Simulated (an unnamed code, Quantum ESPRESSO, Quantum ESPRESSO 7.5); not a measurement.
# Work function of Ir(100), 5 layers, one monolayer of C on top sites

How much energy does it take to lift an electron out of Ir(100), 5 layers, one monolayer of C on top sites, and how far do the settings matter?

Program: Quantum ESPRESSO 7.5. Level of theory: plane-wave DFT, PBE, GBRV ultrasoft pseudopotentials (geometry and cross-check by the unnamed code with PAW datasets; geometry under PBE). Results are calculated unless marked as measured.

This is a report of a sequence of runs, with most program output left out.

## (1) The starting structure

The cell holds 6 atoms: 5 Ir and 1 C. Its edges and angles: a = 2.715 Å, b = 2.715 Å, c = 26.680 Å, α = 90.0°, β = 90.0°, γ = 90.0°. It derives from Ir. Vacuum lies along c.

## (2) Geometry from the unnamed code

The geometry comes first, from a plane-wave PAW code, so that the later runs on this slab share one structure.

Input file input.yaml:

```yaml
crystal:
  lattice:
    - [2.7152900398, 0.0, 0.0]
    - [0.0, 2.7152900398, 0.0]
    - [0.0, 0.0, 26.68]
  atoms:
    - { symbol: Ir, position: [0.0, 0.0, 0.3110944528] }
    - { symbol: Ir, position: [0.5, 0.5, 0.3830584708] }
    - { symbol: Ir, position: [0.0, 0.0, 0.4550224888] }
    - { symbol: Ir, position: [0.5, 0.5, 0.5269865067] }
    - { symbol: Ir, position: [0.0, 0.0, 0.5989505247] }
    - { symbol: C, position: [0.0, 0.0, 0.6802848576] }
kpoints:
  mp_grid: { grid: [10, 10, 1] }
hamiltonian:
  xc: pbe
scf:
  occupations: { method: fermi_dirac, width: 0.1 }
  convergence: { dr2_threshold: 1.0e-08 }
efield:
  axis: 3
  dipole_correction: true
  ramp_position: 0.97
  ramp_width: 0.04
relax:
  f_tol: 0.01
  constraints: [{ sites: [0, 1, 2] }]
output:
  write_potential: true
  write_density: true
  volumetric_format: npy
```

Started as:

```sh
dft run input.yaml --threads 4 --pin off --max-ram 8192MiB --backend cpu --events-out ev --progress --plain --runs-dir out
```

It took 30 s on 4 threads of Arm Neoverse V2, shared host; peak memory 0.58 GiB.

Relaxation path:

```csv
step,energy less that of the first step (eV),largest force component (eV/Å)
1,0.0000,3.8201
2,-1.2424,2.5170
3,-0.5361,10.8606
4,-1.3784,0.8338
5,-1.3896,0.1602
6,-1.3898,0.0309
7,-1.3899,0.0025
```

Relaxation step 3 was tried and not accepted.

Forces are held to the 8 operations that the run works with; a distortion that breaks them can't arise in this run.

The atoms that moved most (Å):

```csv
atom,dx,dy,dz,length
C6,0.000,0.000,-0.287,0.287
Ir5,0.000,0.000,0.147,0.147
Ir4,0.000,0.000,0.015,0.015
```

Final coordinates:

```cif
data_structure
_symmetry_space_group_name_H-M 'P 1'
_symmetry_Int_Tables_number 1
_cell_length_a 2.7153
_cell_length_b 2.7153
_cell_length_c 26.6800
_cell_angle_alpha 90.000
_cell_angle_beta 90.000
_cell_angle_gamma 90.000
_cell_volume 196.71
loop_
_atom_site_label
_atom_site_type_symbol
_atom_site_fract_x
_atom_site_fract_y
_atom_site_fract_z
_atom_site_occupancy
Ir1 Ir 0.00000 0.00000 0.31109 1
Ir2 Ir 0.50000 0.50000 0.38306 1
Ir3 Ir 0.00000 0.00000 0.45502 1
Ir4 Ir 0.50000 0.50000 0.52755 1
Ir5 Ir 0.00000 0.00000 0.60446 1
C6 C 0.00000 0.00000 0.66954 1
```

The relaxation lowers the energy by 232 meV an atom. Held were the atoms numbered 1, 2 and 3; the forces quoted are those on the free ones.

Numbers from this step:

| Item | Value |
| --- | --- |
| free energy | -59922.3436 eV |
| energy at zero smearing | -59922.2547 eV |
| smearing term TS | 0.1778 eV |
| Fermi energy | 5.848 eV |
| symmetry operations | 8 |
| work function of the upper face | 6.906 eV |
| work function of the lower face | 5.532 eV |
| dipole along the normal | -0.05597 e·Å |

## (3) Self-consistent run

A dipole correction (tefield, dipfield, eamp = 0) lets each face keep its own vacuum level; its ramp sits in the vacuum at emaxpos, and symmetry is switched off.

Level of this step: plane-wave DFT, PBE, GBRV ultrasoft pseudopotentials (Quantum ESPRESSO 7.5).

Input file scf.in:

```
&control
  prefix = 'scf'
  outdir = './out'
  pseudo_dir = './pseudo'
  calculation = 'scf'
  tprnfor = .true.
  tefield = .true.
  dipfield = .true.
/
&system
  ibrav = 0
  nat = 6
  ntyp = 2
  ecutwfc = 40
  ecutrho = 200
  occupations = 'smearing'
  smearing = 'mv'
  degauss = 0.02
  edir = 3
  emaxpos = 0.97
  eopreg = 0.04
  eamp = 0.0
/
&electrons
  conv_thr = 1e-07
  mixing_beta = 0.4
  electron_maxstep = 120
  mixing_mode = 'local-TF'
/
ATOMIC_SPECIES
  Ir  192.2170  ir_pbe_v1.2.uspp.F.UPF
  C   12.0110  c_pbe_v1.2.uspp.F.UPF
CELL_PARAMETERS angstrom
  2.71529003980000 0.00000000000000 0.00000000000000
  0.00000000000000 2.71529003980000 0.00000000000000
  0.00000000000000 0.00000000000000 26.68000000000000
ATOMIC_POSITIONS crystal
  Ir  0.000000000000 0.000000000000 0.311094452800
  Ir  0.500000000000 0.500000000000 0.383058470800
  Ir  0.000000000000 0.000000000000 0.455022488800
  Ir  0.500000000000 0.500000000000 0.527554208479
  Ir  0.000000000000 0.000000000000 0.604464963567
  C   -0.000000000000 0.000000000000 0.669543419818
K_POINTS automatic
  10 10 1 0 0 0
```

Started as:

```sh
OMP_NUM_THREADS=1 mpirun -n 4 pw.x -nk 4 -in scf.in > scf.out
```

Numbers from this step:

- free energy: -12517.2511 eV
- Fermi energy: 5.530 eV
- dipole along the normal: -0.05605 e·Å

Routines nest. By routine:

```csv
routine,calls
PWSCF,1
electrons,1
c_bands,80
cegterg,1040
h_psi,4530
fftw,295084
vloc_psi,4530
sum_band,80
calbec,5622
add_vuspsi,4530
h_psi:calbec,4530
s_psi,4530
mix_rho,80
ffts,9282
```

The run needed 80 iterations to bring the estimated error under 1e-07 Ry; the largest force on any atom, held or free, is 0.83 eV/Å.

## (4) Potential by pp.x

plot_num = 11 writes the bare and Hartree potential. It leaves out exchange and correlation, which fade slowly, so it flattens close to the surface.

Input file pot.in:

```
&inputpp
  prefix = 'scf'
  outdir = './out'
  filplot = 'pot.dat'
  plot_num = 11
/
```

Started as:

```sh
OMP_NUM_THREADS=1 mpirun -n 4 pp.x -in pot.in > pot.out
```

Read from the output:

| Property | Result |
| --- | --- |
| work function of the upper face | 6.895 eV |
| slope of the potential above | 1.62e-5 eV/Å |
| upper vacuum line continued to the top atoms, over the Fermi level | 6.895 eV |
| work function of the lower face | 5.520 eV |
| slope of the potential below | -1.23e-4 eV/Å |
| lower vacuum line continued to the bottom atoms, over the Fermi level | 5.519 eV |

The potential energy, planar mean oscillates, so the rows of the table below give means over windows of 2 Å about each position, cut where the curve ends. Its maxima inside the range that stand out by 2 % of the span (Å: eV): 9.2: -3.89, 11.2: -4.35, 13.1: -3.97, 15.1: -2.97, 17.2: -0.420, 25.6: 6.90. Its minima: 8.3: -22.3, 10.2: -23.0, 12.1: -23.0, 14.1: -22.7, 16.1: -22.7, 17.9: -7.89.

Electrostatic potential energy of an electron, with the sawtooth; zero at the Fermi level. Table of potential energy, planar mean by z; means over each step:

z (Å), potential energy, planar mean (eV) and a bar from the least value:
```
     1.00        5.5 ############################
     3.00        5.5 ############################
     5.00        5.5 ############################
     7.00        0.0 ####################
     9.00      -14.0 #
    11.00      -14.5 
    13.00      -14.2 
    15.00      -12.8 ##
    17.00       -9.6 #######
    19.00        4.1 ##########################
    21.00        6.9 ##############################
    23.00        6.9 ##############################
    25.00        6.9 ##############################
```

Electrostatic potential energy in the ca plane at fractional y = 0.000, with atoms of Ir and C within 0.2 Å of it. With pseudopotentials it is smooth inside the atoms' cores, unlike the true potential.

Values in eV, 5 rows by 16 columns, each cell a mean:
```
-11   1 -30 -70  -6   1 -31 -69 -29 -23   6   7   7   7   7   7
 -2  -1  -6 -18  -1   0  -6 -18  -2   1   6   7   7   7   7   7
  0  -2  -1  -4   0  -1  -1  -4   2   4   7   7   7   7   7   7
 -4   0 -14 -38  -2   0 -14 -38  -9  -5   6   7   7   7   7   7
-15   2 -37 -78  -8   2 -38 -78 -42 -35   6   7   7   7   7   7
```
Columns run along c (16.0 Å, from fractional 0.34 to 0.94 of the cell; values clipped at the 3rd and 97th percentile), rows up along a (2.7 Å). Atoms in or near the plane, at fractional coordinates: Ir at (0.46, 0.00), Ir at (0.60, 0.00), C at (0.67, 0.00).

The vacuum is flat to 0.1 meV/Å, so its level is well defined. Inside the slab the curve depends on the local part of the pseudopotentials; only the vacuum level has a meaning of its own.

## (5) Planar and running averages

A running mean over one period damps the atomic wiggles and leaves the mean of this pseudopotential's potential.

Input file avg.in:

```
1
pot.dat
1.0
556
3
3.6282741593
```

Started as:

```sh
OMP_NUM_THREADS=1 average.x < avg.in > avg.out
```

This step gave:

* average.x's running mean inside the slab, on the run's own zero: -8.606 eV
* mean potential by an exact Fourier window inside the slab, on the run's own zero: -8.605 eV

Electrostatic potential energy of an electron, with the sawtooth; zero at the Fermi level; window 1.9200 Å. The potential energy by z:

```csv
z (Å),planar mean (eV),running mean (eV)
0.0,5.86,6.02
0.5,5.52,5.70
1.0,5.52,5.54
1.5,5.52,5.52
2.0,5.52,5.52
2.5,5.52,5.52
3.0,5.52,5.52
3.5,5.52,5.52
4.0,5.52,5.52
4.5,5.52,5.51
5.0,5.51,5.50
5.5,5.48,5.43
6.0,5.38,5.16
6.5,4.99,4.14
7.0,3.43,0.258
7.5,-2.68,-6.62
8.0,-18.8,-11.8
8.5,-21.0,-13.3
9.0,-7.32,-13.7
9.5,-7.10,-13.9
10.0,-21.2,-14.0
10.5,-20.1,-14.1
11.0,-6.10,-14.1
11.5,-9.56,-14.1
12.0,-22.3,-14.1
12.5,-18.2,-14.0
13.0,-4.62,-13.9
13.5,-11.3,-13.8
14.0,-22.6,-13.8
14.5,-16.1,-13.2
15.0,-3.35,-12.4
15.5,-9.44,-12.7
16.0,-22.1,-13.4
16.5,-17.4,-12.3
17.0,-1.92,-9.35
17.5,-3.56,-4.60
18.0,-6.77,-1.37
18.5,2.87,0.700
19.0,6.10,4.27
19.5,6.74,6.33
20.0,6.86,6.78
20.5,6.89,6.87
21.0,6.89,6.89
21.5,6.89,6.89
22.0,6.90,6.90
22.5,6.90,6.90
23.0,6.90,6.90
23.5,6.90,6.90
24.0,6.90,6.90
24.5,6.90,6.90
25.0,6.90,6.89
25.5,6.89,6.78
26.0,6.74,6.50
26.5,6.10,6.15
```

Where the running mean is not flat inside, average.x's window, rounded to the grid, doesn't match the spacings there.

## (6) Density by pp.x

plot_num = 0 writes the valence density.

Input file rho.in:

```
&inputpp
  prefix = 'scf'
  outdir = './out'
  filplot = 'rho.dat'
  plot_num = 0
/
```

Started as:

```sh
OMP_NUM_THREADS=1 mpirun -n 4 pp.x -in rho.in > rho.out
```

Read from the output:

* electrons by integration: 79.00 e

The valence density, planar mean oscillates, so the rows of the table below give means over windows of 1 Å about each position, cut where the curve ends. Its maxima inside the range that stand out by 2 % of the span (Å: e/Å³): 8.0: 1.48, 8.6: 1.53, 10.0: 1.52, 10.4: 1.52, 11.9: 1.52, 12.3: 1.51, 13.8: 1.52, 14.3: 1.52, 15.9: 1.52, 16.3: 1.50. Its minima: 8.3: 1.36, 9.2: 0.501, 10.2: 1.37, 11.2: 0.504, 12.1: 1.37, 13.1: 0.484, 14.1: 1.37, 15.1: 0.394, 16.1: 1.35.

Mean over planes. Valence density, planar mean against z; means over each step:

z (Å), valence density, planar mean (e/Å³) and a bar:
```
        4       0.00 
        5       0.00 
        6       0.01 
        7       0.13 ###
        8       1.17 #########################
        9       0.87 ###################
       10       1.29 ############################
       11       0.80 #################
       12       1.35 #############################
       13       0.74 ################
       14       1.38 ##############################
       15       0.62 #############
       16       1.34 #############################
       17       0.61 #############
       18       0.35 ########
       19       0.07 #
       20       0.00 
       21       0.00
```

Valence density in the ca plane at fractional y = 0.000, with atoms of Ir and C within 0.2 Å of it. It is the smooth field of the valence electrons, not physical close to the nuclei.

Ten steps, logarithmic in the rise over the least value, from '0' (-3.01 × 1e0 e/Å³) to '9' (5.31 × 1e0 e/Å³), each cell a mean:
```
88877889999887778899998888887777777777777777
88888888998888888889988888877777777777777777
88888888888888888888888888777777777777777777
88888888888888888888887777777777777777777777
88888888888888888888888777777777777777777777
88888888998888888889988888877777777777777777
88877889999887778899998888877777777777777777
98777889639887778896098888887777777777777777
```
Columns run along c (16.0 Å, from fractional 0.34 to 0.94 of the cell), rows up along a (2.7 Å). Atoms in or near the plane, at fractional coordinates: Ir at (0.46, 0.00), Ir at (0.60, 0.00), C at (0.67, 0.00).

The density integrates to 79.000 electrons, as the 79 of the input ask.

## (7) Projected density of states

projwfc.x splits the states by atom and orbital; the spilling says how much the atomic basis misses.

Input file pdos.in:

```
&projwfc
  prefix = 'scf'
  outdir = './out'
  filpdos = 'pdos'
  Emin = -2.47
  Emax = 9.53
  DeltaE = 0.1
  ngauss = 0
  degauss = 0.01
/
```

Started as:

```sh
OMP_NUM_THREADS=1 mpirun -n 4 projwfc.x -in pdos.in > pdos.out
```

This step gave:

| Property | Result |
| --- | --- |
| spilling of the projection | 0.0013 |

Projected DOS an atom over height of the atomic layer and energy from the Fermi level. Columns are the atomic layers from the bottom up.

Values in states/eV, 22 rows by 6 columns, each cell a mean:
```
1.27 1.20 1.02 0.96 0.52 0.55
1.38 1.66 1.63 1.17 0.48 0.30
1.32 0.88 1.01 1.14 0.54 0.25
1.85 1.01 0.87 1.17 0.68 0.31
1.60 0.87 0.79 1.02 0.69 0.40
2.04 1.04 0.97 1.37 0.83 0.54
1.77 1.15 1.02 1.38 1.06 0.73
1.29 0.74 1.11 0.79 0.98 0.71
2.18 1.02 0.93 1.15 1.22 0.60
1.28 0.85 0.85 0.93 1.44 0.45
1.42 1.50 1.53 1.68 1.21 0.38
1.34 1.66 1.91 1.61 1.59 0.36
0.92 1.07 1.47 1.28 1.50 0.38
1.02 1.31 1.37 1.40 1.62 0.32
1.00 1.06 0.90 0.89 1.25 0.20
0.75 1.13 0.95 1.09 1.34 0.22
0.76 1.51 0.98 1.43 1.65 0.26
0.70 1.42 0.88 1.11 0.92 0.09
0.54 1.45 1.65 1.08 0.77 0.08
0.26 0.91 1.09 0.69 0.40 0.04
0.21 0.70 0.96 0.56 0.22 0.03
0.11 0.24 0.28 0.19 0.11 0.01
```
Columns: height of the atomic layer (Å) from 8.3 to 17.9 (not evenly spaced); rows upwards: energy from the Fermi level (eV) from -8.00 to 1.30.

The atomic orbitals miss 0.1 % of the occupied states; for empty states the projections can miss much more.

## (8) Self-consistent run: open boundaries by the effective screening medium

The effective screening medium with bc1 puts vacuum on both sides and removes the images along the normal. The slab must sit about z = 0, symmetry is kept, and the .esm1 file holds the planar potential.

Input file esm.in:

```
&control
  prefix = 'esm'
  outdir = './out'
  pseudo_dir = './pseudo'
  calculation = 'scf'
  tprnfor = .true.
/
&system
  ibrav = 0
  nat = 6
  ntyp = 2
  ecutwfc = 40
  ecutrho = 200
  occupations = 'smearing'
  smearing = 'mv'
  degauss = 0.02
  assume_isolated = 'esm'
  esm_bc = 'bc1'
/
&electrons
  conv_thr = 1e-07
  mixing_beta = 0.4
  electron_maxstep = 120
  mixing_mode = 'local-TF'
/
ATOMIC_SPECIES
  Ir  192.2170  ir_pbe_v1.2.uspp.F.UPF
  C   12.0110  c_pbe_v1.2.uspp.F.UPF
CELL_PARAMETERS angstrom
  2.71529003980000 0.00000000000000 0.00000000000000
  0.00000000000000 2.71529003980000 0.00000000000000
  0.00000000000000 0.00000000000000 26.68000000000000
ATOMIC_POSITIONS crystal
  Ir  0.000000000000 0.000000000000 -0.179224483509
  Ir  0.500000000000 0.500000000000 -0.107260465509
  Ir  0.000000000000 0.000000000000 -0.035296447509
  Ir  0.500000000000 0.500000000000 0.037235272170
  Ir  0.000000000000 0.000000000000 0.114146027258
  C   -0.000000000000 0.000000000000 0.179224483509
K_POINTS automatic
  10 10 1 0 0 0
```

Started as:

```sh
OMP_NUM_THREADS=1 mpirun -n 4 pw.x -nk 4 -in esm.in > esm.out
```

This step gave:

- free energy: -12517.2514 eV
- Fermi energy: -6.206 eV
- vacuum line at the lower end of the cell, over the Fermi level: 5.513 eV
- vacuum line at the upper end of the cell, over the Fermi level: 6.899 eV

The potential energy, planar mean oscillates, so the rows of the table below give means over windows of 1.94 Å about each position, cut where the curve ends. Its maxima inside the range that stand out by 2 % of the span (Å: eV): -3.8: -4.00, -1.9: -4.24, 0.0: -4.01, 2.0: -2.96, 4.1: -0.366. Its minima: -4.8: -22.4, -2.9: -23.0, -0.9: -22.9, 1.0: -22.8, 3.0: -22.7, 4.8: -8.00.

Electrostatic potential energy of an electron; zero at the Fermi level. The potential energy, planar mean by z; means over each step:

```csv
z (Å),"potential energy, planar mean (eV)"
-12.37,5.51
-10.43,5.51
-8.49,5.50
-6.55,3.96
-4.61,-13.2
-2.67,-14.0
-0.73,-14.0
1.21,-13.5
3.15,-13.0
5.09,-0.688
7.03,6.82
8.97,6.90
10.91,6.90
12.85,6.90
```

The vacuum levels are read from the outermost 0.7 Å of the cell on either side.

The run needed 31 iterations to bring the estimated error under 1e-07 Ry; the largest force on any atom, held or free, is 0.84 eV/Å.

The upper level is 6.899 eV against 6.895 eV from the periodic run.

## (9) Self-consistent run: PW91, GBRV ultrasoft

Next, another level on the same atoms.

Level of this step: plane-wave DFT, PW91, GBRV ultrasoft pseudopotentials made under PBE (Quantum ESPRESSO 7.5). input_dft overrides the functional of the files.

gbrv-pw91.in is the input of step 8 with these lines changed:

```diff
@@ -1,3 +1,3 @@
 &control
-  prefix = 'esm'
+  prefix = 'gbrv-pw91'
   outdir = './out'
@@ -13,2 +13,3 @@
   ecutrho = 200
+  input_dft = 'pw91'
   occupations = 'smearing'
```

Started as:

```sh
OMP_NUM_THREADS=1 mpirun -n 4 pw.x -nk 4 -in gbrv-pw91.in > gbrv-pw91.out
```

Numbers from this step:

```
free energy                                                    : -12531.0106 eV
Fermi energy                                                   : -6.262 eV
vacuum line at the lower end of the cell, over the Fermi level : 5.557 eV
vacuum line at the upper end of the cell, over the Fermi level : 6.967 eV
```

Electrostatic potential energy of an electron; zero at the Fermi level. The potential energy, planar mean by z:

```csv
z (Å),"potential energy, planar mean (eV)"
-13.0,5.56
-12.5,5.56
-12.0,5.56
-11.5,5.56
-11.0,5.56
-10.5,5.56
-10.0,5.56
-9.5,5.56
-9.0,5.56
-8.5,5.55
-8.0,5.55
-7.5,5.51
-7.0,5.39
-6.5,4.88
-6.0,2.97
-5.5,-5.08
-5.0,-20.4
-4.5,-19.3
-4.0,-5.49
-3.5,-9.56
-3.0,-22.3
-2.5,-18.0
-2.0,-4.75
-1.5,-12.2
-1.0,-22.9
-0.5,-15.8
0.0,-3.98
0.5,-14.0
1.0,-22.7
1.5,-13.6
2.0,-2.93
2.5,-11.9
3.0,-22.6
3.5,-14.7
4.0,-0.754
4.5,-4.93
5.0,-5.33
5.5,3.83
6.0,6.36
6.5,6.84
7.0,6.94
7.5,6.96
8.0,6.97
8.5,6.97
9.0,6.97
9.5,6.97
10.0,6.97
10.5,6.97
11.0,6.97
11.5,6.97
12.0,6.97
12.5,6.97
13.0,6.97
```

The upper face goes from 6.899 eV (PBE, GBRV) to 6.967 eV, a change of +0.068 eV.

## (10) Ground state: PBEsol, GBRV ultrasoft

Level of this step: plane-wave DFT, PBEsol, GBRV ultrasoft pseudopotentials (Quantum ESPRESSO 7.5).

gbrv-pbesol.in is the input of step 9 with these lines changed:

```diff
@@ -1,3 +1,3 @@
 &control
-  prefix = 'gbrv-pw91'
+  prefix = 'gbrv-pbesol'
   outdir = './out'
@@ -13,3 +13,2 @@
   ecutrho = 200
-  input_dft = 'pw91'
   occupations = 'smearing'
@@ -27,4 +26,4 @@
 ATOMIC_SPECIES
-  Ir  192.2170  ir_pbe_v1.2.uspp.F.UPF
-  C   12.0110  c_pbe_v1.2.uspp.F.UPF
+  Ir  192.2170  ir_pbesol_v1.2.uspp.F.UPF
+  C   12.0110  c_pbesol_v1.2.uspp.F.UPF
 CELL_PARAMETERS angstrom
```

Started as:

```sh
OMP_NUM_THREADS=1 mpirun -n 4 pw.x -nk 4 -in gbrv-pbesol.in > gbrv-pbesol.out
```

This step gave:

| Item | Value |
| --- | --- |
| free energy | -12508.5084 eV |
| Fermi energy | -6.289 eV |
| vacuum line at the lower end of the cell, over the Fermi level | 5.642 eV |
| vacuum line at the upper end of the cell, over the Fermi level | 6.936 eV |

The potential energy, planar mean oscillates, so the rows of the table below give means over windows of 1.94 Å about each position, cut where the curve ends. Its maxima inside the range that stand out by 2 % of the span (Å: eV): -3.8: -3.80, -1.9: -4.05, 0.0: -3.82, 2.0: -2.76, 4.1: -0.231. Its minima: -4.8: -22.2, -2.9: -22.8, -0.9: -22.8, 1.0: -22.6, 3.0: -22.5, 4.8: -7.97.

Electrostatic potential energy of an electron; zero at the Fermi level. Potential energy, planar mean against z; means over each step:

z (Å), potential energy, planar mean (eV) and a bar from the least value:
```
   -12.37        5.6 ############################
   -10.43        5.6 ############################
    -8.49        5.6 ############################
    -6.55        4.1 ##########################
    -4.61      -13.0 #
    -2.67      -13.9 
    -0.73      -13.8 
     1.21      -13.4 #
     3.15      -12.8 #
     5.09       -0.6 ###################
     7.03        6.9 ##############################
     8.97        6.9 ##############################
    10.91        6.9 ##############################
    12.85        6.9 ##############################
```

The upper face goes from 6.899 eV (PBE, GBRV) to 6.936 eV, a change of +0.038 eV.

(Continued in part 2 of 2.)

[Logs are printed without paths, hosts, clocks, repeated set-up lines and the standing remarks that a program may print on its own settings, such as how far it seeks lower states.]

[Hosts, paths, dates, database ids (printed as entryN), source tags and the programs' standing remarks are cut or masked in the printed files.]

[Maps of the electrostatic potential energy from the unnamed code leave out the sawtooth potential of an applied field or a dipole correction, so their vacuum need not be flat; planar profiles and work functions include it.]
